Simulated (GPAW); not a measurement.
# Work function of 2H-WSeTe monolayer at several levels

Wanted: work functions and dipole of 2H-WSeTe monolayer, with the cost of each level. Where a layer proves gapped, the work function hangs on where the smearing puts the Fermi level, and the band edges take its place.

Program: GPAW 26.7.0. Level of theory: GPAW, PAW setups; layer in a repeated cell with vacuum, relaxation of atoms and in-plane cell, in the first sound run; inputs show where later runs differ. Results are calculated unless marked as measured.

### 1. Starting point

The cell holds 3 atoms: 1 Te, 1 W and 1 Se. Cell: a = 3.435 Å, b = 3.435 Å, c = 21.858 Å, α = 90.0°, β = 90.0°, γ = 120.0°. Vacuum lies along c.

### 2. Relaxing the atoms

The atoms are relaxed first, since the surface dipole, and with it the work function, follows the positions of the outer layers.

run.py reads:

```python
import json
import numpy as np
from ase import Atoms
from ase.filters import FrechetCellFilter
from ase.optimize import BFGS
from gpaw import GPAW, PW

slab = Atoms(
    ['Te', 'W', 'Se'],
    positions=[
        [-0.00000, 1.98320, 9.00000],
        [0.00000, 0.00000, 11.05793],
        [-0.00000, 1.98320, 12.85755]],
    cell=[[3.435, 0.0, 0.0], [-1.7175, 2.9748, 0.0], [0.0, 0.0, 21.8575]],
    pbc=[True, True, True])

slab.calc = GPAW(mode=PW(600), xc='PBE', kpts={'size': (9, 9, 1), 'gamma': True},
                 occupations={'name': 'fermi-dirac', 'width': 0.05}, nbands='160%',
                 convergence={'density': 1e-05}, maxiter=200,
                 symmetry={'tolerance': 1e-3}, txt='slab.txt')
result = {}
# The in-plane cell is free; stress needs a cell that repeats along all three vectors
path = []
opt = BFGS(FrechetCellFilter(slab, mask=[1, 1, 0, 0, 0, 1]), maxstep=0.2)
opt.attach(lambda: path.append((slab.get_potential_energy(), slab.positions.tolist(), slab.get_forces().tolist())))
result['relaxed'] = bool(opt.run(fmax=0.02, steps=45))
result['path'] = path
result['cell'] = slab.cell.tolist()
print('in-plane lattice', slab.cell.cellpar().round(4)[[0, 1, 5]])
energy = slab.get_potential_energy()
fermi = slab.calc.get_fermi_level()
v = slab.calc.get_electrostatic_potential().mean((0, 1)) - fermi
n = slab.calc.get_pseudo_density().mean((0, 1))
L = slab.cell[2, 2]
z = np.arange(len(v)) * L / len(v)
low, high = slab.positions[:, 2].min(), slab.positions[:, 2].max()
below, above = np.interp([low - 6.8, high + 6.8], z, v)
slopes = [np.interp(x, z, np.gradient(v, z)) for x in (low - 6.8, high + 6.8)]
eps = np.array([[slab.calc.get_eigenvalues(k, s) for k in range(len(slab.calc.get_ibz_k_points()))]
                for s in range(slab.calc.get_number_of_spins())]) - fermi
top, bottom = eps[eps < 0].max(), eps[eps > 0].min()
dipole = slab.get_dipole_moment()[2]
print(f'energy {energy:.4f} eV, Fermi level {fermi:.4f} eV, dipole {dipole:.5f} e A')
print(f'potential 6.8 A off the faces, from the Fermi level: lower {below:.4f} eV, upper {above:.4f} eV')
print(f'slope of the potential there: lower {slopes[0]:.5f}, upper {slopes[1]:.5f} eV/A')
print(f'nearest levels on the mesh: {top:.4f} and {bottom:.4f} eV')
print('magnetic moment', round(slab.get_magnetic_moment(), 3))
result.update(energy=energy, fermi=fermi, dipole=dipole, below=below, above=above, slopes=slopes, edges=[top, bottom],
              z=z.tolist(), v=v.tolist(), n=n.tolist(), positions=slab.positions.tolist(),
              forces=slab.get_forces(apply_constraint=False).tolist(), moments=slab.get_magnetic_moments().tolist())
json.dump(result, open('result.json', 'w'))
```

On the command line:

```bash
OMP_NUM_THREADS=1 OPENBLAS_NUM_THREADS=1 python run.py
```

The program printed:

```text
Step          Energy          fmax
BFGS:    0      -18.724262        2.247561
BFGS:    1      -18.872736        1.840179
BFGS:    2      -19.103582        0.788840
BFGS:    3      -19.131217        0.311748
BFGS:    4      -19.136688        0.303065
BFGS:    5      -19.153296        0.238390
BFGS:    6      -19.155301        0.168438
BFGS:    7      -19.156165        0.028074
BFGS:    8      -19.156182        0.003978
in-plane lattice [  3.4326   3.4326 120.    ]
energy -19.1562 eV, Fermi level -0.2130 eV, dipole -0.05271 e A
potential 6.8 A off the faces, from the Fermi level: lower 4.1555 eV, upper 4.3584 eV
slope of the potential there: lower -0.04255, upper -0.04265 eV/A
nearest levels on the mesh: -0.6778 and 0.6804 eV
magnetic moment 0.0
```

Run time: 4.8 min. Hardware: 1 thread of Arm Neoverse V1, shared host; peak memory 0.35 GiB.

This step gave:

```
dipole along the normal                    : -0.05271 e·Å
levels nearest the Fermi level on the mesh : -0.6778, 0.6804 eV from the Fermi level
```

The electrostatic potential energy of an electron (without an applied field's), less the Fermi level, planar mean by z:

```csv
z (Å),"electrostatic potential energy of an electron (without an applied field's), less the Fermi level, planar mean (eV)"
0,4.26
1,4.21
2,4.17
3,4.13
4,4.09
5,4.04
6,3.99
7,3.81
8,1.40
9,-20.6
10,-5.66
11,-20.1
12,-6.24
13,-11.5
14,3.61
15,4.50
16,4.50
17,4.46
18,4.42
19,4.38
20,4.34
21,4.29
```

The pseudo valence density, planar mean oscillates, so the rows of the table below give means over windows of 1 Å about each position, cut where the curve ends. Its maxima inside the range that stand out by 2 % of the span (Å: e/Å³): 8.7: 0.309, 11.0: 1.30, 13.1: 0.355. Its minima: 9.1: 0.124, 12.8: 0.219.

Table of pseudo valence density, planar mean by z; means over each step:

```csv
z (Å),"pseudo valence density, planar mean (e/Å³)"
5,3.4e-5
6,5.5e-4
7,0.00929
8,0.125
9,0.224
10,0.393
11,0.981
12,0.463
13,0.282
14,0.0674
15,0.00351
16,2.0e-4
17,1.2e-5
```

The relaxation lowered the energy of the cell by 0.432 eV (energies extrapolated to zero smearing; the optimiser's log prints free energies). The largest force left on a free atom is 0.0040 eV/Å.

### 3. The slab's potential

The work function is the vacuum plateau of the electrostatic potential less the Fermi level; a dipole layer lets the two faces have plateaus of their own.

This step: GPAW, PAW setups; slab in vacuum (GPAW 26.7.0).

The cell differs from the one that the last finished run ended in (c 21.858 → 21.495 Å).

Changes to run.py since step 2:

```diff
@@ -3,4 +3,2 @@
 from ase import Atoms
-from ase.filters import FrechetCellFilter
-from ase.optimize import BFGS
 from gpaw import GPAW, PW
@@ -10,21 +8,14 @@
     positions=[
-        [-0.00000, 1.98320, 9.00000],
-        [0.00000, 0.00000, 11.05793],
-        [-0.00000, 1.98320, 12.85755]],
-    cell=[[3.435, 0.0, 0.0], [-1.7175, 2.9748, 0.0], [0.0, 0.0, 21.8575]],
-    pbc=[True, True, True])
+        [0.00000, 1.98181, 9.00000],
+        [0.00000, 0.00000, 10.86944],
+        [0.00000, 1.98181, 12.49548]],
+    cell=[[3.43259, -0.0, 0.0], [-1.7163, 2.97272, 0.0], [0.0, 0.0, 21.4955]],
+    pbc=[True, True, False])
 
-slab.calc = GPAW(mode=PW(600), xc='PBE', kpts={'size': (9, 9, 1), 'gamma': True},
+slab.calc = GPAW(mode=PW(400), xc='PBE', kpts={'size': (9, 9, 1), 'gamma': True},
                  occupations={'name': 'fermi-dirac', 'width': 0.05}, nbands='160%',
                  convergence={'density': 1e-05}, maxiter=200,
+                 poissonsolver={'dipolelayer': 'xy'},
                  symmetry={'tolerance': 1e-3}, txt='slab.txt')
 result = {}
-# The in-plane cell is free; stress needs a cell that repeats along all three vectors
-path = []
-opt = BFGS(FrechetCellFilter(slab, mask=[1, 1, 0, 0, 0, 1]), maxstep=0.2)
-opt.attach(lambda: path.append((slab.get_potential_energy(), slab.positions.tolist(), slab.get_forces().tolist())))
-result['relaxed'] = bool(opt.run(fmax=0.02, steps=45))
-result['path'] = path
-result['cell'] = slab.cell.tolist()
-print('in-plane lattice', slab.cell.cellpar().round(4)[[0, 1, 5]])
 energy = slab.get_potential_energy()
```

The program printed:

```text
energy -19.1222 eV, Fermi level -0.1490 eV, dipole -0.03858 e A
potential 6.8 A off the faces, from the Fermi level: lower 3.9228 eV, upper 4.6029 eV
slope of the potential there: lower 0.00004, upper -0.00004 eV/A
nearest levels on the mesh: -0.6781 and 0.6807 eV
magnetic moment 0.0
```

Wall time 20 s (1 thread); peak memory 0.19 GiB.

This step gave:

- dipole along the normal: -0.03858 e·Å
- levels nearest the Fermi level on the mesh: -0.6781, 0.6807 eV from the Fermi level
- upper work function: 4.603 eV
- lower work function: 3.923 eV
- upper ionisation energy: 5.281 eV

Electrostatic potential energy of an electron (without an applied field's), less the Fermi level, planar mean against z:

z (Å), electrostatic potential energy of an electron (without an applied field's), less the Fermi level, planar mean (eV) and a bar from the least value:
```
        0        4.3 ##############################
        1        3.9 #############################
        2        3.9 #############################
        3        3.9 #############################
        4        3.9 #############################
        5        3.9 #############################
        6        3.9 #############################
        7        3.7 #############################
        8       -0.3 #########################
        9      -22.8 
       10       -5.2 ###################
       11      -19.3 ####
       12       -8.5 ################
       13       -5.8 ###################
       14        4.0 #############################
       15        4.6 ##############################
       16        4.6 ##############################
       17        4.6 ##############################
       18        4.6 ##############################
       19        4.6 ##############################
       20        4.6 ##############################
       21        4.6 ##############################
```

The pseudo valence density, planar mean oscillates, so the rows of the table below give means over windows of 1 Å about each position, cut where the curve ends. Its maxima inside the range that stand out by 2 % of the span (Å: e/Å³): 8.4: 0.304, 11.0: 1.26, 12.9: 0.358. Its minima: 9.0: 0.114, 12.5: 0.212.

Table of pseudo valence density, planar mean by z; means over each step:

z (Å), pseudo valence density, planar mean (e/Å³) and a bar:
```
        5       0.00 
        6       0.00 
        7       0.02 
        8       0.17 #####
        9       0.23 #######
       10       0.46 ##############
       11       0.96 ##############################
       12       0.41 #############
       13       0.26 ########
       14       0.04 #
       15       0.00 
       16       0.00
```

The layer is gapped, so the Fermi level lies somewhere inside the gap, set by smearing and numerics, and these work functions are no property of the material; the band edges below the vacuum level are. The potential is flat to 4.5e-5 eV/Å where it is read, so the vacuum is wide enough.

### 4. Self-consistent run: xc = "vdW-DF2"

The same geometry under vdW-DF2, to see how far the functional moves the levels against the vacuum (the van der Waals functionals take revPBE setups).

Changes to run.py since step 3:

```diff
@@ -14,3 +14,3 @@
 
-slab.calc = GPAW(mode=PW(400), xc='PBE', kpts={'size': (9, 9, 1), 'gamma': True},
+slab.calc = GPAW(mode=PW(400), xc='vdW-DF2', kpts={'size': (9, 9, 1), 'gamma': True},
                  occupations={'name': 'fermi-dirac', 'width': 0.05}, nbands='160%',
```

The program printed:

```text
energy -336.4767 eV, Fermi level -0.3891 eV, dipole -0.04157 e A
potential 6.8 A off the faces, from the Fermi level: lower 4.2768 eV, upper 5.0101 eV
slope of the potential there: lower -0.00002, upper 0.00001 eV/A
nearest levels on the mesh: -0.6516 and 0.6347 eV
magnetic moment 0.0
```

It took 29 s on 1 thread; peak memory 0.32 GiB.

Numbers from this step:

```yaml
dipole_along_the_normal: -0.04157 e·Å
levels_nearest_the_fermi_level_on_the_mesh: -0.6516, 0.6347 eV from the Fermi level
upper_work_function: 5.010 eV
lower_work_function: 4.277 eV
upper_ionisation_energy: 5.662 eV
```

Table of electrostatic potential energy of an electron (without an applied field's), less the Fermi level, planar mean by z:

z (Å), electrostatic potential energy of an electron (without an applied field's), less the Fermi level, planar mean (eV) and a bar from the least value:
```
        0        4.6 ##############################
        1        4.3 #############################
        2        4.3 #############################
        3        4.3 #############################
        4        4.3 #############################
        5        4.3 #############################
        6        4.3 #############################
        7        4.0 #############################
        8       -0.2 ########################
        9      -22.9 
       10       -5.5 ###################
       11      -19.5 ####
       12       -8.7 ###############
       13       -5.7 ##################
       14        4.3 #############################
       15        5.0 ##############################
       16        5.0 ##############################
       17        5.0 ##############################
       18        5.0 ##############################
       19        5.0 ##############################
       20        5.0 ##############################
       21        5.0 ##############################
```

The pseudo valence density, planar mean oscillates, so the rows of the table below give means over windows of 1 Å about each position, cut where the curve ends. Its maxima inside the range that stand out by 2 % of the span (Å: e/Å³): 8.4: 0.303, 11.0: 1.26, 12.9: 0.358. Its minima: 9.0: 0.113, 12.5: 0.211.

The pseudo valence density, planar mean by z; means over each step:

```csv
z (Å),"pseudo valence density, planar mean (e/Å³)"
5,8.8e-5
6,0.00122
7,0.0169
8,0.171
9,0.232
10,0.457
11,0.961
12,0.406
13,0.258
14,0.0421
15,0.00252
16,1.6e-4
17,1.5e-5
```

Force by atom:

```csv
atom,x (eV/Å),y (eV/Å),z (eV/Å),size
Te1,0.00,0.00,-0.99,0.99
W2,0.00,0.00,-0.02,0.02
Se3,0.00,0.00,1.01,1.01
```

The highest filled level lies 0.652 eV under the Fermi level, so the ionisation energy from the upper face is 5.010 + 0.652 = 5.662 eV, against 5.281 eV in the base run.

### 5. Self-consistent run: xc = "LDA"

The same geometry under LDA, to see how far the functional moves the levels against the vacuum.

Changes to run.py since step 4:

```diff
@@ -14,3 +14,3 @@
 
-slab.calc = GPAW(mode=PW(400), xc='vdW-DF2', kpts={'size': (9, 9, 1), 'gamma': True},
+slab.calc = GPAW(mode=PW(400), xc='LDA', kpts={'size': (9, 9, 1), 'gamma': True},
                  occupations={'name': 'fermi-dirac', 'width': 0.05}, nbands='160%',
```

The program printed:

```text
energy -21.6002 eV, Fermi level -0.4488 eV, dipole -0.03796 e A
potential 6.8 A off the faces, from the Fermi level: lower 4.2126 eV, upper 4.8817 eV
slope of the potential there: lower 0.00004, upper -0.00005 eV/A
nearest levels on the mesh: -0.6717 and 0.6737 eV
magnetic moment 0.0
```

It took 19 s on 1 thread; peak memory 0.19 GiB.

This step gave:

```yaml
dipole_along_the_normal: -0.03796 e·Å
levels_nearest_the_fermi_level_on_the_mesh: -0.6717, 0.6737 eV from the Fermi level
upper_work_function: 4.882 eV
lower_work_function: 4.213 eV
upper_ionisation_energy: 5.553 eV
```

The electrostatic potential energy of an electron (without an applied field's), less the Fermi level, planar mean by z:

```csv
z (Å),"electrostatic potential energy of an electron (without an applied field's), less the Fermi level, planar mean (eV)"
0,4.55
1,4.21
2,4.21
3,4.21
4,4.21
5,4.21
6,4.20
7,3.96
8,0.0281
9,-22.5
10,-4.88
11,-18.9
12,-8.19
13,-5.46
14,4.32
15,4.85
16,4.88
17,4.88
18,4.88
19,4.88
20,4.88
21,4.88
```

The highest filled level lies 0.672 eV under the Fermi level, so the ionisation energy from the upper face is 4.882 + 0.672 = 5.553 eV, against 5.281 eV in the base run.

### 6. Self-consistent run: xc = "revPBE"

The same geometry under revPBE, to see how far the functional moves the levels against the vacuum.

Changes to run.py since step 5:

```diff
@@ -14,3 +14,3 @@
 
-slab.calc = GPAW(mode=PW(400), xc='LDA', kpts={'size': (9, 9, 1), 'gamma': True},
+slab.calc = GPAW(mode=PW(400), xc='revPBE', kpts={'size': (9, 9, 1), 'gamma': True},
                  occupations={'name': 'fermi-dirac', 'width': 0.05}, nbands='160%',
```

The program printed:

```text
energy -18.1122 eV, Fermi level -0.0519 eV, dipole -0.03876 e A
potential 6.8 A off the faces, from the Fermi level: lower 3.8143 eV, upper 4.4977 eV
slope of the potential there: lower 0.00004, upper -0.00004 eV/A
nearest levels on the mesh: -0.6790 and 0.6812 eV
magnetic moment 0.0
```

Elapsed: 21 s, on 1 thread; peak memory 0.19 GiB.

This step gave:

```
dipole along the normal                    : -0.03876 e·Å
levels nearest the Fermi level on the mesh : -0.6790, 0.6812 eV from the Fermi level
upper work function                        : 4.498 eV
lower work function                        : 3.814 eV
upper ionisation energy                    : 5.177 eV
```

The highest filled level lies 0.679 eV under the Fermi level, so the ionisation energy from the upper face is 4.498 + 0.679 = 5.177 eV, against 5.281 eV in the base run.

### 7. Self-consistent run: xc = "RPBE"

The same geometry under RPBE, to see how far the functional moves the levels against the vacuum.

Changes to run.py since step 6:

```diff
@@ -14,3 +14,3 @@
 
-slab.calc = GPAW(mode=PW(400), xc='revPBE', kpts={'size': (9, 9, 1), 'gamma': True},
+slab.calc = GPAW(mode=PW(400), xc='RPBE', kpts={'size': (9, 9, 1), 'gamma': True},
                  occupations={'name': 'fermi-dirac', 'width': 0.05}, nbands='160%',
```

The program printed:

```text
energy -17.9296 eV, Fermi level -0.0412 eV, dipole -0.03915 e A
potential 6.8 A off the faces, from the Fermi level: lower 3.8080 eV, upper 4.4983 eV
slope of the potential there: lower 0.00004, upper -0.00004 eV/A
nearest levels on the mesh: -0.6790 and 0.6816 eV
magnetic moment 0.0
```

Elapsed: 21 s, on 1 thread; peak memory 0.19 GiB.

This step gave:

```yaml
dipole_along_the_normal: -0.03915 e·Å
levels_nearest_the_fermi_level_on_the_mesh: -0.6790, 0.6816 eV from the Fermi level
lower_work_function: 3.808 eV
```

The electrostatic potential energy of an electron (without an applied field's), less the Fermi level, planar mean by z:

```csv
z (Å),"electrostatic potential energy of an electron (without an applied field's), less the Fermi level, planar mean (eV)"
0,4.15
1,3.81
2,3.81
3,3.81
4,3.81
5,3.81
6,3.79
7,3.55
8,-0.392
9,-22.9
10,-5.34
11,-19.4
12,-8.64
13,-5.87
14,3.93
15,4.47
16,4.50
17,4.50
18,4.50
19,4.50
20,4.50
21,4.50
```

The highest filled level lies 0.679 eV under the Fermi level, so the ionisation energy from the upper face is 4.498 + 0.679 = 5.177 eV, against 5.281 eV in the base run.

### 8. OptPBE vdW: xc = "optPBE-vdW"

The same geometry under optPBE-vdW, to see how far the functional moves the levels against the vacuum (the van der Waals functionals take revPBE setups).

Changes to run.py since step 7:

```diff
@@ -14,3 +14,3 @@
 
-slab.calc = GPAW(mode=PW(400), xc='RPBE', kpts={'size': (9, 9, 1), 'gamma': True},
+slab.calc = GPAW(mode=PW(400), xc='optPBE-vdW', kpts={'size': (9, 9, 1), 'gamma': True},
                  occupations={'name': 'fermi-dirac', 'width': 0.05}, nbands='160%',
```

The program printed:

```text
energy -62.5771 eV, Fermi level -0.3186 eV, dipole -0.04005 e A
potential 6.8 A off the faces, from the Fermi level: lower 4.1408 eV, upper 4.8470 eV
slope of the potential there: lower 0.00004, upper -0.00004 eV/A
nearest levels on the mesh: -0.6777 and 0.6801 eV
magnetic moment 0.0
```

Run time: 30 s. Hardware: 1 thread; peak memory 0.33 GiB.

This step gave:

```yaml
dipole_along_the_normal: -0.04005 e·Å
levels_nearest_the_fermi_level_on_the_mesh: -0.6777, 0.6801 eV from the Fermi level
upper_work_function: 4.847 eV
lower_work_function: 4.141 eV
upper_ionisation_energy: 5.525 eV
```

The highest filled level lies 0.678 eV under the Fermi level, so the ionisation energy from the upper face is 4.847 + 0.678 = 5.525 eV, against 5.281 eV in the base run.

[end of part 1 of 2]

[Logs are printed without paths, hosts, clocks, repeated set-up lines and the standing remarks that a program may print on its own settings, such as how far it seeks lower states.]

[Hosts, paths, dates, database ids (printed as entryN), source tags and the programs' standing remarks are cut or masked in the printed files.]
